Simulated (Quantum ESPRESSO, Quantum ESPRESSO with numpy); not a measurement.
Records of electronic-structure calculations.

```xyz
4
Lattice="4.746 0.000 0.000 0.000 4.746 0.000 0.000 0.000 6.548" Properties=species:S:1:pos:R:3 pbc="T T T" subject="Carriers in BaCaS2 (invented, CuAu-ordered zincblende type)" method="DFT PBE, scalar-relativistic, plane waves, SG15 norm-conserving pseudopotentials" program="Quantum ESPRESSO 7.5 and Quantum ESPRESSO with numpy post-processing" settings_of_one_run="cutoff 60 Ry, 6×6×4 k-mesh, fixed occupations, SCF threshold 1.00e-11 Ry" cost="8 runs, 16 min in all on 4 MPI ranks of Intel Xeon Platinum 8375C at 2.90GHz (Ice Lake), shared host (the runs of this entry)" notes="The structure was built from a prototype and need not be the compound’s stable phase. Semilocal functionals usually give gaps that are too small, and light masses that are too light along with them. Spin–orbit coupling is left out, which can shift and split bands of the heavier elements. The structure was built on a prototype and is not known to exist; its stability against other structures was not tested." gap="2.469 eV, indirect" valence_band_maximum="M" conduction_band_minimum="Γ" electron_masses_m="0.391, 0.391, 0.402" hole_masses_m="0.888, 2.17, 2.17" seebeck_coefficient_at_300_k_n_type_1e19_cm_minus3_x_y_z="-191, -191, -188 µV/K" seebeck_coefficient_at_300_k_p_type_1e19_cm_minus3_x_y_z="361, 361, 362 µV/K"
Ca    0.000    0.000    0.000
Ba    2.373    2.373    3.274
S     0.000    2.373    1.410
S     2.373    0.000    5.137
```

[Launcher and loader lines and one remark on files are left out of these logs.]

[Logs are printed without paths, hosts, clocks, repeated set-up lines and the standing remarks that a program may print on its own settings, such as how far it seeks lower states.]

[Hosts, paths, dates, database ids (printed as entryN), source tags and the programs' standing remarks are cut or masked in the printed files.]
